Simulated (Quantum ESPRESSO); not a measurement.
# MgS (Niningerite): zone-centre phonons, part 3 of 4

Which modes does MgS (Niningerite) have at the zone centre?

Quantum ESPRESSO 7.5; DFT LDA, scalar-relativistic, plane waves, JTH PAW pseudopotentials.

So far, pressure (GPa): step 2 (a probe with smearing) -3.19; step 4 (self-consistent run for the response) -0.0450; step 8 (self-consistent run for the response, volume × 0.94) 5.80.

**9. Linear response at Γ, volume × 0.94**

It starts from a fresh copy of the ground state of step 8.

The input, ph.in:

```
phonons
&inputph
   prefix = 'x'
   outdir = './tmp'
   fildyn = 's.dyn'
   tr2_ph = 1.0d-18
   epsil = .true.
/
0.000000000000 0.000000000000 0.000000000000
```

Run with:

```console
> OMP_NUM_THREADS=1 mpirun -n 4 ph.x -nk 4 -in ph.in > ph.out
```

What it wrote:

```text
[banners, grids, parts of the stress and lines that vanish by symmetry left out]
[banner, memory and clock lines left out]
Program PHONON v.7.5

     ./tmp/x.save/

     file Mg.upf: wavefunction(s)  3P renormalized
     file S.upf: wavefunction(s)  3S 0S 3P 0P renormalized

     IMPORTANT: XC functional enforced from input :
     Exchange-correlation= PW
                           (   1   4   0   0   0   0   0)
     Any further DFT definition will be discarded
     Please, verify this is what you really want

     G-vector sticks info

     Check: negative core charge=   -0.000003

     negative rho (up, down):  5.481E-02 0.000E+00
     Reading collected, re-writing distributed wavefunctions in ./tmp/

     Number and degeneracy of irreps per q-point
       N         xq(1)         xq(2)         xq(3)   N irreps
       1   0.000000000   0.000000000   0.000000000       2
        3   3

     Calculation of q =    0.0000000   0.0000000   0.0000000

     phonons

     bravais-lattice index     =            0
     lattice parameter (alat)  =       6.7184  a.u.
     unit-cell volume          =     214.4285 (a.u.)^3
     number of atoms/cell      =            2
     number of atomic types    =            2
     kinetic-energy cut-off    =      60.0000  Ry
     charge density cut-off    =     480.0000  Ry
     convergence threshold     =      1.0E-18
     beta                      =       0.7000
     number of iterations used =            4
     Exchange-correlation= PW
                           (   1   4   0   0   0   0   0)

     celldm(1)=    6.71840  celldm(2)=    0.00000  celldm(3)=    0.00000
     celldm(4)=    0.00000  celldm(5)=    0.00000  celldm(6)=    0.00000

     crystal axes: (cart. coord. in units of alat)
               a(1) = ( -0.7071  0.0000  0.7071 )
               a(2) = (  0.0000  0.7071  0.7071 )
               a(3) = ( -0.7071  0.7071  0.0000 )

     reciprocal axes: (cart. coord. in units 2 pi/alat)
               b(1) = ( -0.7071 -0.7071  0.7071 )
               b(2) = (  0.7071  0.7071  0.7071 )
               b(3) = ( -0.7071  0.7071 -0.7071 )

     Atoms inside the unit cell:

     Cartesian axes

     site n.  atom      mass           positions (alat units)
        1  Mg     24.3050   tau(    1) = (    0.00000    0.00000    0.00000  )
        2  S      32.0600   tau(    2) = (   -0.70711    0.70711    0.70711  )

     Computing dynamical matrix for
                    q = (   0.0000000   0.0000000   0.0000000 )

     49 Sym.Ops. (with q -> -q+G )

     G cutoff =  548.7988  (  38157 G-vectors)     FFT grid: ( 48, 48, 48)
     G cutoff =  274.3994  (  13539 G-vectors)  smooth grid: ( 36, 36, 36)
     number of k points=    29
                       cart. coord. in units 2pi/alat
        k(    1) = (   0.0000000   0.0000000   0.0000000), wk =   0.0039062
        k(    2) = (  -0.0883883   0.0883883  -0.0883883), wk =   0.0312500
        k(    3) = (  -0.1767767   0.1767767  -0.1767767), wk =   0.0312500
        [... further k-points left out ...]

     PseudoPot. # 1 for Mg read from file:
     ./pseudo/Mg.upf
     Pseudo is Projector augmented-wave + core cor, Zval = 10.0
     Shape of augmentation charge: SINC**2
     Using radial grid of  976 points,  4 beta functions with:
                l(1) =   0
                l(2) =   0
                l(3) =   1
                l(4) =   1
     Q(r) pseudized with 0 coefficients

     PseudoPot. # 2 for S  read from file:
     ./pseudo/S.upf
     Pseudo is Projector augmented-wave + core cor, Zval =  6.0
     Shape of augmentation charge: SINC**2
     Using radial grid of  999 points,  4 beta functions with:
                l(1) =   0
                l(2) =   0
                l(3) =   1
                l(4) =   1
     Q(r) pseudized with 0 coefficients

     Mode symmetry, O_h (m-3m)  point group:

     Electric field:
     Dielectric constant
     Born effective charges as d Force / d E

     Atomic displacements:
     There are    2 irreducible representations

     Representation     1      3 modes -  To be done

     Representation     2      3 modes -  To be done

     Alpha used in Ewald sum =   2.8000

     negative rho (up, down):  5.481E-02 0.000E+00

     Electric Fields Calculation

      iter #   1   av.it.:   7.6
      thresh= 1.000E-02 alpha_mix =  0.700 |ddv_scf|^2 =  1.609E-07

      iter #   2   av.it.:  14.4
      thresh= 4.011E-05 alpha_mix =  0.700 |ddv_scf|^2 =  2.075E-08

      iter #   3   av.it.:  14.2
      thresh= 1.441E-05 alpha_mix =  0.700 |ddv_scf|^2 =  6.572E-11

      iter #   4   av.it.:  14.9
      thresh= 8.107E-07 alpha_mix =  0.700 |ddv_scf|^2 =  5.842E-13

      iter #   5   av.it.:  15.0
      thresh= 7.644E-08 alpha_mix =  0.700 |ddv_scf|^2 =  6.472E-15

      iter #   6   av.it.:  14.3
      thresh= 8.045E-09 alpha_mix =  0.700 |ddv_scf|^2 =  2.036E-17

      iter #   7   av.it.:  15.3
      thresh= 4.512E-10 alpha_mix =  0.700 |ddv_scf|^2 =  7.970E-20

     End of electric fields calculation

          Dielectric constant in cartesian axis

          (       5.638572980      -0.000000000      -0.000000000 )
          (      -0.000000000       5.638572980       0.000000000 )
          (      -0.000000000       0.000000000       5.638572980 )

          Effective charges (d Force / dE) in cartesian axis without acoustic sum rule applied (asr)

           atom    1  Mg    Mean Z*:        2.22504
      Ex  (        2.22504       -0.00000        0.00000 )
      Ey  (        0.00000        2.22504       -0.00000 )
      Ez  (        0.00000        0.00000        2.22504 )
           atom    2  S     Mean Z*:       -2.24321
      Ex  (       -2.24321        0.00000        0.00000 )
      Ey  (        0.00000       -2.24321       -0.00000 )
      Ez  (        0.00000       -0.00000       -2.24321 )

          Effective charges Sum: Mean:       -0.01817
             -0.01817        0.00000        0.00000
              0.00000       -0.01817       -0.00000
              0.00000       -0.00000       -0.01817

          Effective charges (d Force / dE) in cartesian axis with asr applied:
           atom    1  Mg    Mean Z*:        2.23413
      E*x (        2.23413       -0.00000       -0.00000 )
      E*y (       -0.00000        2.23413        0.00000 )
      E*z (       -0.00000        0.00000        2.23413 )
           atom    2  S     Mean Z*:       -2.23413
      E*x (       -2.23413        0.00000        0.00000 )
      E*y (        0.00000       -2.23413       -0.00000 )
      E*z (        0.00000       -0.00000       -2.23413 )

     Representation #   1 modes #   1   2   3

     Self-consistent Calculation

      iter #   1   av.it.:   7.0
      thresh= 1.000E-02 alpha_mix =  0.700 |ddv_scf|^2 =  9.137E-08

      iter #   2   av.it.:  14.9
      thresh= 3.023E-05 alpha_mix =  0.700 |ddv_scf|^2 =  9.743E-09

      iter #   3   av.it.:  14.7
      thresh= 9.871E-06 alpha_mix =  0.700 |ddv_scf|^2 =  1.410E-10

      iter #   4   av.it.:  14.5
      thresh= 1.187E-06 alpha_mix =  0.700 |ddv_scf|^2 =  3.184E-13

      iter #   5   av.it.:  15.5
      thresh= 5.643E-08 alpha_mix =  0.700 |ddv_scf|^2 =  3.367E-15

      iter #   6   av.it.:  15.0
      thresh= 5.802E-09 alpha_mix =  0.700 |ddv_scf|^2 =  1.269E-17

      iter #   7   av.it.:  15.1
      thresh= 3.562E-10 alpha_mix =  0.700 |ddv_scf|^2 =  2.149E-19

     End of self-consistent calculation

     Convergence has been achieved

     Representation #   2 modes #   4   5   6

     Self-consistent Calculation

      iter #   1   av.it.:   9.8
      thresh= 1.000E-02 alpha_mix =  0.700 |ddv_scf|^2 =  8.103E-07

      iter #   2   av.it.:  15.1
      thresh= 9.002E-05 alpha_mix =  0.700 |ddv_scf|^2 =  2.779E-08

      iter #   3   av.it.:  15.3
      thresh= 1.667E-05 alpha_mix =  0.700 |ddv_scf|^2 =  3.757E-09

      iter #   4   av.it.:  15.2
      thresh= 6.130E-06 alpha_mix =  0.700 |ddv_scf|^2 =  2.624E-11

      iter #   5   av.it.:  15.3
      thresh= 5.123E-07 alpha_mix =  0.700 |ddv_scf|^2 =  6.414E-14

      iter #   6   av.it.:  14.9
      thresh= 2.533E-08 alpha_mix =  0.700 |ddv_scf|^2 =  1.525E-16

      iter #   7   av.it.:  15.2
      thresh= 1.235E-09 alpha_mix =  0.700 |ddv_scf|^2 =  2.619E-18

      iter #   8   av.it.:  15.4
      thresh= 1.618E-10 alpha_mix =  0.700 |ddv_scf|^2 =  5.335E-21

     End of self-consistent calculation

     Convergence has been achieved

     Number of q in the star =    1
     List of q in the star:
          1   0.000000000   0.000000000   0.000000000

          Dielectric constant in cartesian axis

          (       5.638572980      -0.000000000      -0.000000000 )
          (      -0.000000000       5.638572980       0.000000000 )
          (      -0.000000000       0.000000000       5.638572980 )

          Effective charges (d Force / dE) in cartesian axis without acoustic sum rule applied (asr)

           atom    1  Mg    Mean Z*:        2.22504
      Ex  (        2.22504       -0.00000        0.00000 )
      Ey  (        0.00000        2.22504       -0.00000 )
      Ez  (        0.00000        0.00000        2.22504 )
           atom    2  S     Mean Z*:       -2.24321
      Ex  (       -2.24321        0.00000        0.00000 )
      Ey  (        0.00000       -2.24321       -0.00000 )
      Ez  (        0.00000       -0.00000       -2.24321 )

          Effective charges Sum: Mean:       -0.01817
             -0.01817        0.00000        0.00000
              0.00000       -0.01817       -0.00000
              0.00000       -0.00000       -0.01817

          Effective charges (d Force / dE) in cartesian axis with asr applied:
           atom    1  Mg    Mean Z*:        2.23413
      E*x (        2.23413       -0.00000       -0.00000 )
      E*y (       -0.00000        2.23413        0.00000 )
      E*z (       -0.00000        0.00000        2.23413 )
           atom    2  S     Mean Z*:       -2.23413
      E*x (       -2.23413        0.00000        0.00000 )
      E*y (        0.00000       -2.23413       -0.00000 )
      E*z (        0.00000       -0.00000       -2.23413 )

     Diagonalizing the dynamical matrix

     q = (    0.000000000   0.000000000   0.000000000 )

 **************************************************************************
     freq (    1) =       0.064420 [THz] =       2.148814 [cm-1]
     freq (    2) =       0.064420 [THz] =       2.148814 [cm-1]
     freq (    3) =       0.064420 [THz] =       2.148814 [cm-1]
     freq (    4) =       8.875488 [THz] =     296.054417 [cm-1]
     freq (    5) =       8.875488 [THz] =     296.054417 [cm-1]
     freq (    6) =       8.875488 [THz] =     296.054417 [cm-1]
 **************************************************************************

     Mode symmetry, O_h (m-3m)  point group:

     freq (   1-   3) =          2.1  [cm-1]   --> T_1u G_15  G_4- I
     freq (   4-   6) =        296.1  [cm-1]   --> T_1u G_15  G_4- I
```

The job ended after 53 s (4 MPI ranks of Intel Xeon Platinum 8488C (Sapphire Rapids), shared host; 3.5 min of CPU time).

This step gave:

* miss of the charge sum rule: 0.01817 e
* largest acoustic frequency at the zone centre before the sum rule: 2.15 cm⁻¹
* highest optical zone-centre mode (no LO-TO term): 296.1 cm⁻¹
* lowest optical zone-centre mode: 296.1 cm⁻¹
* mean high-frequency dielectric constant: 5.639
* largest Born charge in size (third of the trace): 2.243 e

Born charge (rows field, columns displacement), before the sum rule (e), principal values of the symmetric part by kind of site:

```csv
atom,atoms with these values,low,middle,high,mean
Mg1,1,2.23,2.23,2.23,2.23
S2,1,-2.24,-2.24,-2.24,-2.24
```

In full for Mg1:

```
2.23 0.00 0.00
0.00 2.23 0.00
0.00 0.00 2.23
```

High-frequency dielectric tensor:

```
5.64 0.00 0.00
0.00 5.64 0.00
0.00 0.00 5.64
```

The highest optical mode without the LO-TO term lies at 296.1 cm⁻¹.

**10. Self-consistent run for the response, volume × 0.97**

The input, scf.in:

```
&control
   calculation = 'scf'
   prefix = 'x'
   outdir = './tmp'
   pseudo_dir = './pseudo'
   tprnfor = .true.
   tstress = .true.
/
&system
   ibrav = 0
   nat = 2
   ntyp = 2
   ecutwfc = 60.0
   ecutrho = 480.0
   occupations = 'fixed'
   nbnd = 10
/
&electrons
   conv_thr = 1.0d-12
   mixing_beta = 0.7
   electron_maxstep = 100
/
ATOMIC_SPECIES
 Mg     24.3050  Mg.upf
 S      32.0600  S.upf
CELL_PARAMETERS angstrom
    -2.540387145    0.000000000    2.540387145
     0.000000000    2.540387145    2.540387145
    -2.540387145    2.540387145    0.000000000
ATOMIC_POSITIONS crystal
 Mg     0.000000000   0.000000000   0.000000000
 S      0.500000000   0.500000000   0.500000000
K_POINTS automatic
 8 8 8 0 0 0
```

Run with:

```console
> OMP_NUM_THREADS=1 mpirun -n 4 pw.x -nk 4 -in scf.in > scf.out
```

What it wrote:

```text
[banners, grids, parts of the stress and lines that vanish by symmetry left out]
[banner, memory and clock lines left out]
Program PWSCF v.7.5

[...]
kinetic-energy cutoff     =      60.0000  Ry
     charge density cutoff     =     480.0000  Ry
     scf convergence threshold =      1.0E-12
[...]
Exchange-correlation= SLA PW NOGX NOGC
                           (   1   4   0   0   0   0   0)
[...]
48 Sym. Ops., with inversion, found
[...]
number of k points=    29
[...]
End of self-consistent calculation
[...]
highest occupied, lowest unoccupied level (ev):     7.6069   10.3180
!    total energy              =    -203.77613695 Ry
[...]
convergence has been achieved in  11 iterations
[...]
atom    1 type  1   force =    -0.00000000    0.00000000   -0.00000000
     atom    2 type  2   force =     0.00000000   -0.00000000    0.00000000
     Total force =     0.000000     Total SCF correction =     0.000000
[...]
total   stress  (Ry/bohr**3)                   (kbar)     P=       26.54
[...]
XML data file, charge density, pseudopotentials, collected wavefunctions
```

It took 4.5 s on 4 MPI ranks.

Numbers from this step:

```
volume per atom   : 16.39 Å³
pressure          : 2.654 GPa
gap on the k-mesh : 2.711 eV
```

**11. Linear response at Γ, volume × 0.97**

It starts from a fresh copy of the ground state of step 10.

ph.in is that of step 9.

Run with:

```console
> OMP_NUM_THREADS=1 mpirun -n 4 ph.x -nk 4 -in ph.in > ph.out
```

What it wrote:

```text
[banners, grids, parts of the stress and lines that vanish by symmetry left out]
[banner, memory and clock lines left out]
Program PHONON v.7.5

[...]
Exchange-correlation= PW
                           (   1   4   0   0   0   0   0)
[...]
kinetic-energy cut-off    =      60.0000  Ry
     charge density cut-off    =     480.0000  Ry
     convergence threshold     =      1.0E-18
[...]
Exchange-correlation= PW
                           (   1   4   0   0   0   0   0)
[...]
q = (   0.0000000   0.0000000   0.0000000 )
     49 Sym.Ops. (with q -> -q+G )
     G cutoff =  560.4141  (  39237 G-vectors)     FFT grid: ( 48, 48, 48)
     G cutoff =  280.2070  (  13851 G-vectors)  smooth grid: ( 36, 36, 36)
     number of k points=    29
[...]
Mode symmetry, O_h (m-3m)  point group:
[...]
Dielectric constant
[...]
End of electric fields calculation
          Dielectric constant in cartesian axis
[...]
Ey  (       -0.00000        2.25529       -0.00000 )
      Ez  (        0.00000       -0.00000        2.25529 )
           atom    2  S     Mean Z*:       -2.27278
      Ex  (       -2.27278        0.00000       -0.00000 )
      Ey  (        0.00000       -2.27278        0.00000 )
      Ez  (       -0.00000       -0.00000       -2.27278 )
          Effective charges Sum: Mean:       -0.01749
[...]
Effective charges (d Force / dE) in cartesian axis with asr applied:
           atom    1  Mg    Mean Z*:        2.26403
[...]
atom    2  S     Mean Z*:       -2.26403
[...]
q = (    0.000000000   0.000000000   0.000000000 )
[...]
freq (    1) =       0.080197 [THz] =       2.675093 [cm-1]
     freq (    2) =       0.080197 [THz] =       2.675093 [cm-1]
     freq (    3) =       0.080197 [THz] =       2.675093 [cm-1]
     freq (    4) =       8.218648 [THz] =     274.144585 [cm-1]
     freq (    5) =       8.218648 [THz] =     274.144585 [cm-1]
     freq (    6) =       8.218648 [THz] =     274.144585 [cm-1]
[...]
Mode symmetry, O_h (m-3m)  point group:
     freq (   1-   3) =          2.7  [cm-1]   --> T_1u G_15  G_4- I
     freq (   4-   6) =        274.1  [cm-1]   --> T_1u G_15  G_4- I
```

It took 55 s on 4 MPI ranks.

This step gave:

- miss of the charge sum rule: 0.01749 e
- largest acoustic frequency at the zone centre before the sum rule: 2.68 cm⁻¹
- highest optical zone-centre mode (no LO-TO term): 274.1 cm⁻¹
- lowest optical zone-centre mode: 274.1 cm⁻¹
- mean high-frequency dielectric constant: 5.623
- largest Born charge in size (third of the trace): 2.273 e

Born charge (rows field, columns displacement), before the sum rule (e), principal values of the symmetric part by kind of site:

```
atom  atoms with these values    low  middle   high   mean
 Mg1                        1   2.26    2.26   2.26   2.26
  S2                        1  -2.27   -2.27  -2.27  -2.27
```

In full for S2:

```
-2.27  0.00  0.00
 0.00 -2.27  0.00
 0.00  0.00 -2.27
```

The highest optical mode without the LO-TO term lies at 274.1 cm⁻¹, -21.9 from the run before.

**12. Ground state, volume × 1.03**

Edit scf.in of step 10 so:

```diff
@@ -26,5 +26,5 @@
 CELL_PARAMETERS angstrom
-    -2.540387145    0.000000000    2.540387145
-     0.000000000    2.540387145    2.540387145
-    -2.540387145    2.540387145    0.000000000
+    -2.591721928    0.000000000    2.591721928
+     0.000000000    2.591721928    2.591721928
+    -2.591721928    2.591721928    0.000000000
 ATOMIC_POSITIONS crystal
```

Run with:

```console
> OMP_NUM_THREADS=1 mpirun -n 4 pw.x -nk 4 -in scf.in > scf.out
```

What it wrote:

```text
[banners, grids, parts of the stress and lines that vanish by symmetry left out]
[banner, memory and clock lines left out]
Program PWSCF v.7.5

[...]
kinetic-energy cutoff     =      60.0000  Ry
     charge density cutoff     =     480.0000  Ry
     scf convergence threshold =      1.0E-12
[...]
Exchange-correlation= SLA PW NOGX NOGC
                           (   1   4   0   0   0   0   0)
[...]
48 Sym. Ops., with inversion, found
[...]
number of k points=    29
[...]
End of self-consistent calculation
[...]
highest occupied, lowest unoccupied level (ev):     6.8474    9.4367
!    total energy              =    -203.77620003 Ry
[...]
convergence has been achieved in  10 iterations
[...]
atom    1 type  1   force =    -0.00000000   -0.00000000   -0.00000000
     atom    2 type  2   force =     0.00000000    0.00000000    0.00000000
     Total force =     0.000000     Total SCF correction =     0.000000
[...]
total   stress  (Ry/bohr**3)                   (kbar)     P=      -23.61
[...]
XML data file, charge density, pseudopotentials, collected wavefunctions
```

The job ended after 4.2 s (4 MPI ranks).

This step gave:

```
volume per atom   : 17.41 Å³
pressure          : -2.361 GPa
gap on the k-mesh : 2.589 eV
```

(Part 3 of 4 ends here.)

[Host names and launcher messages were left out of these logs when they were recorded.]

[Logs are printed without paths, hosts, clocks, repeated set-up lines and the standing remarks that a program may print on its own settings, such as how far it seeks lower states.]

[Hosts, paths, dates, database ids (printed as entryN), source tags and the programs' standing remarks are cut or masked in the printed files.]
